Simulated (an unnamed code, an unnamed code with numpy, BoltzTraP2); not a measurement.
# Carriers in YSb (invented, zincblende type), part 2 of 3

Wanted: the gap, valleys, effective masses and constant-relaxation-time transport of YSb (invented, zincblende type).

unnamed code; DFT PBE, scalar-relativistic, plane waves, PAW.

So far, gap on the ground-state mesh (eV): step 2 (a first look on a coarse mesh) 1.60; step 3 (relaxing cell and atoms, k-mesh 6×6×6, smearing width 0.02 eV) 1.46. The relaxed cell has a = 6.951 Å (conventional setting).

**6. Bands over the whole zone**

A mesh of 16×16×16 points at fixed density shows where the extrema lie and feeds the interpolation.

input.yaml

```yaml
crystal:
  lattice:
    - [0.0, 3.4754194175, 3.4754194175]
    - [3.4754194175, 0.0, 3.4754194175]
    - [3.4754194175, 3.4754194175, 0.0]
  atoms:
    - { symbol: "Y", position: [0.0, 0.0, 0.0] }
    - { symbol: Sb, position: [0.75, 0.75, 0.75] }
kpoints:
  mp_grid: { grid: [8, 8, 8] }
  band_path:
    path:
      - [[0.0, 0.0, 0.0], [-0.5, -0.5, 0.0], [-0.375, -0.375, 0.25]]
      - [[-0.375, 0.0, 0.375], [0.0, 0.0, 0.0], [0.0, 0.0, 0.5], [-0.5, -0.25, 0.25], [-0.5, -0.5, 0.0]]
    npoints: 8
hamiltonian:
  xc: pbe
scf:
  occupations: { method: gaussian, width: 0.01 }
  n_extra_bands: 8
output:
  eigenvalues: true
  boltztrap: { nscf_kmesh: [16, 16, 16] }
checkpoint:
  read: start.run
  write: ck
  compress: false
  write_wavefunctions: false
  write_every: 100000
```

Started as:

```
> dft run input.yaml --threads 2 --pin off --max-ram 5120MiB --backend cpu --events-out ev --progress --plain --runs-dir out
```

Numbers of over 12 decimals in the logs are rounded to 6 here.

Log:

```text
Warning: checkpoint.read: basis.xc_grid differs: saved 2, current 1 (points along each axis for each point of the dense box; where the key is left out runs that use forces, runs that use the stress, dielectric runs by a finite field, finite-displacement phonons, runs of phonons.displacement_patterns under a GGA or a meta-GGA, phonons by method: dfpt, dielectric runs by the response, runs on support functions, runs on [...]
[...]
Crystal: 2 atoms, lattice volume = 83.956 Å³
Basis set: ecut = 420 eV, 1639 PW (Γ)
Bands: 21, of which v1, the nominal top of the filled ones, is band 13 counted from 1 (12 counted from 0)
Symmetry: 24 space group operations
[...]
k-points: 29 of 512 (time reversal used)
[...]
SCF iter   3: F=-10334.435919 eV  HF=-10334.435919 eV  |F-HF|=2.26e-10  |Δ(HF+E_count)|=  4.31e-10  Δρ=9.54e-7  dr2=3.86e-10  ethr=5.21e-12  ⟨swp⟩=1.0  Hψ=1682  notcnv=0
SCF 1 converged in 3 iterations: F = -10334.435919 eV  dr2 = 3.86e-10
[...]
NSCF: frozen V_eff on 50 k-points
[...]
SCF converged after 3 iterations
Free energy (F): -10334.435919 eV
[...]
Internal energy: -10334.435919 eV  (E = F + TS)
E sigma→0 (E₀):  -10334.435919 eV
Fermi energy:    5.842737 eV
[...]
--- Band table (eV; the first three rows and the last of 29) ---
  k-point 0: bands = [... 9 lower, -2.7856, 4.5963, 4.5963, 4.5963, 7.8615, 7.8615, 7.9143, 11.2440, ... 4 higher]
  k-point 1: bands = [... 9 lower, -2.7134, 4.3364, 4.6366, 4.6366, 7.8021, 7.8021, 8.3791, 10.5619, ... 4 higher]
  k-point 2: bands = [... 9 lower, -2.5319, 3.8812, 4.7249, 4.7249, 7.7628, 7.7628, 9.0623, 9.5196, ... 4 higher]
  k-point 28: bands = [... 9 lower, -2.0756, 3.9799, 4.0483, 5.0340, 6.6534, 7.7783, 8.2837, 8.8200, ... 4 higher]
```

The job ended after 11 s (2 threads of Arm Neoverse V2, shared host; peak memory 0.39 GiB; 22 s of CPU time).

Electronic bands along the path, in eV, zero at the Fermi level of the run; v1 is the highest filled band, c1 the lowest empty one:

| point | v3 | v2 | v1 | c1 | c2 | c3 | c4 |
| --- | --- | --- | --- | --- | --- | --- | --- |
| Γ | -1.25 | -1.25 | -1.25 | 2.02 | 2.02 | 2.07 | 5.40 |
| halfway | -2.10 | -1.04 | -1.04 | 1.24 | 2.29 | 3.77 | 3.93 |
| X | -2.55 | -0.73 | -0.73 | 0.73 | 1.91 | 2.61 | 2.77 |
| halfway | -2.46 | -0.95 | -0.75 | 0.76 | 1.95 | 2.43 | 2.98 |
| U | -2.20 | -1.41 | -0.81 | 0.91 | 2.14 | 2.17 | 3.25 |
| jump to K | -2.20 | -1.41 | -0.81 | 0.91 | 2.14 | 2.17 | 3.25 |
| halfway | -2.03 | -1.25 | -1.04 | 1.68 | 2.15 | 2.83 | 3.80 |
| Γ | -1.25 | -1.25 | -1.25 | 2.02 | 2.02 | 2.07 | 5.40 |
| halfway | -1.96 | -1.12 | -1.12 | 1.92 | 1.92 | 3.22 | 3.68 |
| L | -2.40 | -1.02 | -1.02 | 2.05 | 2.25 | 2.25 | 3.61 |
| halfway | -2.15 | -1.46 | -0.91 | 1.39 | 2.05 | 2.29 | 3.47 |
| W | -1.86 | -1.79 | -0.81 | 0.81 | 1.94 | 2.44 | 2.98 |
| halfway | -2.36 | -1.12 | -0.77 | 0.77 | 1.93 | 2.47 | 2.87 |
| X | -2.55 | -0.73 | -0.73 | 0.73 | 1.91 | 2.61 | 2.77 |

The electronic bands as a text plot (rows in eV, shown from -2.6 to 3.9 only):

```
    3.8 |     ++           +    +++         ++++++   +++++++
    3.5 |       ++            ++                 ++++++     +
    3.2 |    +    +      +++++   ++         +          ++    ++
    3.0 |       ++ ++ +++                  +             +++++ ++
    2.7 |  ++      +++          +  ++        ++               +++
    2.4 |       +++   +++  +++++         ++    +       +++++++++
    2.2 |+++++++   ++    ++   +++++  ++++      ++++++++
    1.9 |++++        ++++  +++     ++++++++++++   +++  ++++++++++
    1.6 |    +              +++++++                  +
    1.4 |     ++                                      +
    1.1 |       ++         +                           ++
    0.8 |         +++++++++                              ++++++++
    0.5 |
    0.3 |
    0.0 |
   -0.3 |
   -0.5 |
   -0.8 |         ************                        ***********
   -1.1 |  *******     **     *******      ***********       **
   -1.3 |**              **   ***    ******          **
   -1.6 |  **              ***     **    ***           **  **
   -1.9 |    *             ***   **         *           ****
   -2.1 |     **         **   ***            **      ***    *
   -2.4 |       *********                      ******        ****
         Γ           X  U|K            Γ         L        W     X
```

The path shows a direct gap of 1.46 eV (valence top at X, conduction bottom at X).

**7. Curvature at the band edges**

Central differences along 13 directions give the curvature at each extremum. Two step lengths are used, which the caption names.

input.yaml, the sections that differ from step 6:

```yaml
kpoints:
  mp_grid: { grid: [8, 8, 8] }
output:
  eigenvalues: true
  eigenstates:
    kpoints:
      - [0.0, -0.5, -0.5]
      - [0.0, -0.495574959, -0.495574959]
      - [0.004425041, -0.5, -0.495574959]
      - [0.004425041, -0.495574959, -0.5]
      - [0.003128977, -0.496871023, -0.493742046]
      - [-0.003128977, -0.496871023, -0.5]
      - [0.003128977, -0.493742046, -0.496871023]
      - [-0.003128977, -0.5, -0.496871023]
      [... 98 more points cut here ...]
# crystal, hamiltonian, scf, checkpoint: as in step 6
```

Log:

```text
[...]
Crystal: 2 atoms, lattice volume = 83.956 Å³
Basis set: ecut = 420 eV, 1639 PW (Γ)
Bands: 21, of which v1, the nominal top of the filled ones, is band 13 counted from 1 (12 counted from 0)
Symmetry: 24 space group operations
[...]
k-points: 29 of 512 (time reversal used)
[...]
SCF iter   3: F=-10334.435919 eV  HF=-10334.435919 eV  |F-HF|=2.26e-10  |Δ(HF+E_count)|=  4.31e-10  Δρ=9.54e-7  dr2=3.86e-10  ethr=5.21e-12  ⟨swp⟩=1.0  Hψ=1682  notcnv=0
SCF 1 converged in 3 iterations: F = -10334.435919 eV  dr2 = 3.86e-10
[...]
SCF converged after 3 iterations
Free energy (F): -10334.435919 eV
[...]
Internal energy: -10334.435919 eV  (E = F + TS)
E sigma→0 (E₀):  -10334.435919 eV
Fermi energy:    5.842737 eV
[...]
--- Band table (eV; the first three rows and the last of 29) ---
  k-point 0: bands = [... 9 lower, -2.7856, 4.5963, 4.5963, 4.5963, 7.8615, 7.8615, 7.9143, 11.2440, ... 4 higher]
  k-point 1: bands = [... 9 lower, -2.7134, 4.3364, 4.6366, 4.6366, 7.8021, 7.8021, 8.3791, 10.5619, ... 4 higher]
  k-point 2: bands = [... 9 lower, -2.5319, 3.8812, 4.7249, 4.7249, 7.7628, 7.7628, 9.0623, 9.5196, ... 4 higher]
  k-point 28: bands = [... 9 lower, -2.0756, 3.9799, 4.0483, 5.0340, 6.6534, 7.7783, 8.2837, 8.8200, ... 4 higher]
```

The job ended after 8.3 s (2 threads; peak memory 0.37 GiB).

This step gave:

```
gap                             : 1.464 eV
least direct gap at the extrema : 1.464 eV
```

Principal masses from central differences at 0.008 and 0.03 1/Å; none where several bands meet, where no mass tensor could be fitted or where the gap at the point is too small for a parabola. Band extrema:

| band | point | k1 | k2 | k3 | valleys in the zone | degeneracy | E - E_VBM (eV) | direct gap there (eV) | m1 (m_e) | m2 (m_e) | m3 (m_e) | DOS mass of one valley (m_e) | conductivity mass (m_e) | non-parabolicity (1/eV) |
| --- | --- | --- | --- | --- | --- | --- | --- | --- | --- | --- | --- | --- | --- | --- |
| conduction | X | 0 | -0.5 | -0.5 | 3 | 1 | 1.464 | 1.464 | 2.18 | 3.65 | 3.65 | 3.07 | 2.98 | - |
| valence | X | 0 | -0.5 | -0.5 | 3 | 2 | 0 | 1.464 | - | - | - | - | - | - |

Cartesian directions of the cell. Directional masses, by row:

| band | point | branch from the edge | offset from the edge (eV) | m along 100 (m_e) | m along 010 (m_e) | m along 001 (m_e) | m along 110 (m_e) | m along 101 (m_e) | m along 011 (m_e) | m along 111 (m_e) |
| --- | --- | --- | --- | --- | --- | --- | --- | --- | --- | --- |
| conduction | X | 1 | 0 | 2.23 | 3.72 | 3.72 | 2.71 | 2.71 | 3.67 | 2.95 |
| valence | X | 1 | 0 | 1.62 | 3.86 | 3.86 | 2.28 | 2.28 | 4.54 | 2.83 |
| valence | X | 2 | 0 | 1.62 | 0.416 | 0.416 | 0.663 | 0.663 | 0.409 | 0.545 |

Band alignment, in eV, zero at the valence-band maximum:

|  | energy (eV) |
| --- | --- |
| conduction X | 1.46 |
| valence X | 0.00 |
| valence X | 0.00 |

The refined gap is 1.464 eV, within a few meV of the value on the ground-state mesh. Spin–orbit coupling is left out, and with these heavy atoms it can move the edges and change the masses.

**8. Boltzmann transport at constant relaxation time**

Boltzmann transport with one relaxation time: doping only moves the chemical potential, and τ drops out of the Seebeck and Hall coefficients.

This step: DFT PBE, scalar-relativistic, plane waves, PAW (unnamed code with numpy post-processing).

This step gave:

| Quantity | Value |
| --- | --- |
| hole density-of-states mass at 300 K | 8.47 m_e, all valleys |
| electron density-of-states mass at 300 K | 5.06 m_e, all valleys; rough where light |
| gap used | 1.464 eV |

Rigid bands, constant relaxation time; rows that the mesh does not resolve are left out; x, y and z agree. Transport, by row, the first 40 of 48 rows:

| T (K) | doping (cm^-3, + holes) | mu - E_VBM (eV) | S x (uV/K) | sigma/tau x (1/(Ω m s)) | kappa_e/tau x (W/(m K s)) | S² sigma/tau x (W/(m K² s)) | R_H, B along z (cm³/C) | Lorenz number (1e-8 V²/K²) | conductivity mass (m_e) | minority/majority carriers | mean S with tau ~ 1/DOS (uV/K) |
| --- | --- | --- | --- | --- | --- | --- | --- | --- | --- | --- | --- |
| 300 | -1.00e21 | 1.531 | -128.8 | 1.94e19 | 1.11e14 | 3.23e11 | -0.00416 | 1.91 | 1.45 | 1.20e-26 | -119.1 |
| 300 | -3.00e20 | 1.476 | -224.2 | 5.35e18 | 3.02e13 | 2.69e11 | -0.0148 | 1.88 | 1.58 | 3.30e-25 | -198.7 |
| 300 | -1.00e20 | 1.44 | -316.1 | 1.72e18 | 9.66e12 | 1.72e11 | -0.0454 | 1.87 | 1.64 | 3.90e-24 | -286 |
| 300 | -3.00e19 | 1.407 | -418.8 | 5.10e17 | 2.85e12 | 8.95e10 | -0.153 | 1.86 | 1.66 | 4.80e-23 | -387.1 |
| 300 | -1.00e19 | 1.378 | -513.2 | 1.69e17 | 9.45e11 | 4.46e10 | -0.459 | 1.86 | 1.66 | 4.40e-22 | -481 |
| 300 | -3.00e18 | 1.346 | -616.9 | 5.08e16 | 2.83e11 | 1.93e10 | -1.53 | 1.86 | 1.67 | 5.00e-21 | -584.5 |
| 300 | -1.00e18 | 1.318 | -711.5 | 1.69e16 | 9.43e10 | 8.56e9 | -4.6 | 1.86 | 1.67 | 4.50e-20 | -679.1 |
| 300 | -1.00e17 | 1.258 | -909.9 | 1.69e15 | 9.43e9 | 1.40e9 | -46 | 1.86 | 1.67 | 4.50e-18 | -877.5 |
| 300 | 1.00e17 | 0.2257 | 961.4 | 9.62e14 | 4.78e9 | 8.89e8 | 117 | 1.66 | 2.93 | 4.50e-18 | 895.5 |
| 300 | 1.00e18 | 0.1662 | 763 | 9.62e15 | 4.78e10 | 5.60e9 | 11.7 | 1.66 | 2.93 | 4.50e-20 | 697.1 |
| 300 | 3.00e18 | 0.1377 | 668.3 | 2.88e16 | 1.43e11 | 1.29e10 | 3.89 | 1.66 | 2.93 | 5.00e-21 | 602.5 |
| 300 | 1.00e19 | 0.1065 | 564.7 | 9.61e16 | 4.78e11 | 3.06e10 | 1.17 | 1.66 | 2.93 | 4.50e-22 | 498.9 |
| 300 | 3.00e19 | 0.0779 | 470.4 | 2.88e17 | 1.43e12 | 6.37e10 | 0.39 | 1.66 | 2.94 | 4.90e-23 | 404.8 |
| 300 | 1.00e20 | 0.0459 | 368 | 9.52e17 | 4.76e12 | 1.29e11 | 0.117 | 1.67 | 2.96 | 4.30e-24 | 302.9 |
| 300 | 3.00e20 | 0.0152 | 276.8 | 2.80e18 | 1.41e13 | 2.14e11 | 0.0395 | 1.68 | 3.02 | 4.40e-25 | 213.5 |
| 300 | 1.00e21 | -0.0235 | 183.8 | 8.73e18 | 4.51e13 | 2.95e11 | 0.0122 | 1.72 | 3.23 | 2.90e-26 | 127.3 |
| 600 | -1.00e21 | 1.509 | -180.8 | 2.01e19 | 1.91e14 | 6.56e11 | -0.00384 | 1.59 | 1.4 | 4.30e-13 | -179.9 |
| 600 | -3.00e20 | 1.427 | -284.8 | 5.84e18 | 5.38e13 | 4.74e11 | -0.0133 | 1.53 | 1.45 | 7.00e-12 | -277.7 |
| 600 | -1.00e20 | 1.364 | -379.6 | 1.93e18 | 1.76e13 | 2.78e11 | -0.0404 | 1.52 | 1.46 | 7.10e-11 | -370.3 |
| 600 | -3.00e19 | 1.3 | -483.4 | 5.76e17 | 5.24e12 | 1.34e11 | -0.135 | 1.52 | 1.47 | 8.20e-10 | -473.2 |
| 600 | -1.00e19 | 1.243 | -578.1 | 1.92e17 | 1.74e12 | 6.40e10 | -0.407 | 1.52 | 1.47 | 7.40e-9 | -567.7 |
| 600 | -3.00e18 | 1.18 | -681.8 | 5.74e16 | 5.22e11 | 2.67e10 | -1.36 | 1.52 | 1.47 | 8.30e-8 | -671.4 |
| 600 | -1.00e18 | 1.123 | -776.5 | 1.92e16 | 1.74e11 | 1.15e10 | -4.07 | 1.52 | 1.47 | 7.50e-7 | -766 |
| 600 | -1.00e17 | 1.004 | -974.8 | 1.92e15 | 1.77e10 | 1.82e9 | -40.7 | 1.54 | 1.47 | 7.50e-5 | -964.4 |
| 600 | 1.00e17 | 0.5129 | 1044 | 7.34e14 | 6.66e9 | 8.01e8 | 140 | 1.51 | 3.84 | 7.50e-5 | 1003 |
| 600 | 1.00e18 | 0.3939 | 846.5 | 7.34e15 | 5.98e10 | 5.26e9 | 14 | 1.36 | 3.84 | 7.50e-7 | 805.9 |
| 600 | 3.00e18 | 0.3371 | 751.9 | 2.20e16 | 1.79e11 | 1.24e10 | 4.68 | 1.36 | 3.84 | 8.30e-8 | 711.3 |
| 600 | 1.00e19 | 0.2748 | 648.1 | 7.34e16 | 5.97e11 | 3.08e10 | 1.4 | 1.36 | 3.84 | 7.50e-9 | 607.6 |
| 600 | 3.00e19 | 0.2178 | 553.5 | 2.20e17 | 1.79e12 | 6.74e10 | 0.468 | 1.36 | 3.84 | 8.30e-10 | 513.1 |
| 600 | 1.00e20 | 0.155 | 450.1 | 7.31e17 | 5.96e12 | 1.48e11 | 0.141 | 1.36 | 3.86 | 7.40e-11 | 410.1 |
| 600 | 3.00e20 | 0.0967 | 356.1 | 2.17e18 | 1.78e13 | 2.75e11 | 0.0472 | 1.37 | 3.89 | 7.90e-12 | 317.6 |
| 600 | 1.00e21 | 0.0291 | 254.8 | 7.02e18 | 5.89e13 | 4.56e11 | 0.0144 | 1.4 | 4.01 | 6.40e-13 | 221 |
| 900 | -1.00e21 | 1.476 | -208.8 | 2.02e19 | 2.59e14 | 8.79e11 | -0.00356 | 1.43 | 1.4 | 2.00e-8 | -211.4 |
| 900 | -3.00e20 | 1.364 | -313.9 | 5.98e18 | 7.40e13 | 5.89e11 | -0.0123 | 1.37 | 1.41 | 2.90e-7 | -314 |
| 900 | -1.00e20 | 1.273 | -409.1 | 1.98e18 | 2.43e13 | 3.32e11 | -0.0371 | 1.36 | 1.42 | 2.80e-6 | -408.2 |
| 900 | -3.00e19 | 1.178 | -512.9 | 5.94e17 | 7.27e12 | 1.56e11 | -0.124 | 1.36 | 1.42 | 3.20e-5 | -511.8 |
| 900 | -1.00e19 | 1.092 | -607.5 | 1.98e17 | 2.48e12 | 7.31e10 | -0.373 | 1.39 | 1.42 | 2.90e-4 | -606.3 |
| 900 | -3.00e18 | 0.9989 | -709.1 | 5.96e16 | 9.43e11 | 3.00e10 | -1.24 | 1.76 | 1.42 | 0.0032 | -709.3 |
| 900 | -1.00e18 | 0.9156 | -786.5 | 2.05e16 | 8.79e11 | 1.27e10 | -3.53 | 4.76 | 1.41 | 0.027 | -797.3 |
| 900 | -1.00e17 | 0.7985 | -632.7 | 5.30e15 | 2.50e12 | 2.12e9 | -8.99 | 52.5 | - | 0.56 | -833.4 |

Mean of the diagonal. The Seebeck coefficient by p-type doping:

| p-type doping (cm^-3) | 300 K (μV/K) | 600 K (μV/K) | 900 K (μV/K) |
| --- | --- | --- | --- |
| 1.0e17 | 961 | 1044 | -262 |
| 1.0e18 | 763 | 846 | 726 |
| 3.0e18 | 668 | 752 | 773 |
| 1.0e19 | 565 | 648 | 687 |
| 3.0e19 | 470 | 554 | 594 |
| 1.0e20 | 368 | 450 | 491 |
| 3.0e20 | 277 | 356 | 396 |
| 1.0e21 | 184 | 255 | 294 |

The density of states has structure finer than the step of the table below, so its rows give means over 0.2 eV, whole bins alone (the curve runs from -1.5 to 2.96 eV). Peaks (eV: height): -0.42: 7.78, -0.28: 7.13, 2.68: 7.94.

Density of states against energy, zero at the valence-band maximum; means over each step:

| energy (eV) | density of states (states/eV/cell) |
| --- | --- |
| -1.4 | 4.69 |
| -1.2 | 1.49 |
| -1.0 | 0.998 |
| -0.8 | 1.81 |
| -0.6 | 2.65 |
| -0.4 | 6.32 |
| -0.2 | 6.84 |
| 0.0 | 1.94 |
| 0.2 | 0 |
| 0.4 | 0 |
| 0.6 | 0 |
| 0.8 | 0 |
| 1.0 | 0 |
| 1.2 | 0 |
| 1.4 | 0.156 |
| 1.6 | 1.67 |
| 1.8 | 1.54 |
| 2.0 | 1.49 |
| 2.2 | 1.58 |
| 2.4 | 2.04 |
| 2.6 | 3.49 |
| 2.8 | 5.41 |

Settings: bands on 16×16×16 points, 940 star functions (5 a point), sums on 99×99×99; no shift of the gap.

The thermal density-of-states mass of electrons, 5.1 mₑ, differs from 6.4 mₑ from the curvature and the valley count: the parabola holds only over less than kT, as along a flat, narrow band, or the sum near the edge is coarse.

[end of part 2 of 3]

[Launcher and loader lines and one remark on files are left out of these logs.]

[Logs are printed without paths, hosts, clocks, repeated set-up lines and the standing remarks that a program may print on its own settings, such as how far it seeks lower states.]

[Hosts, paths, dates, database ids (printed as entryN), source tags and the programs' standing remarks are cut or masked in the printed files.]
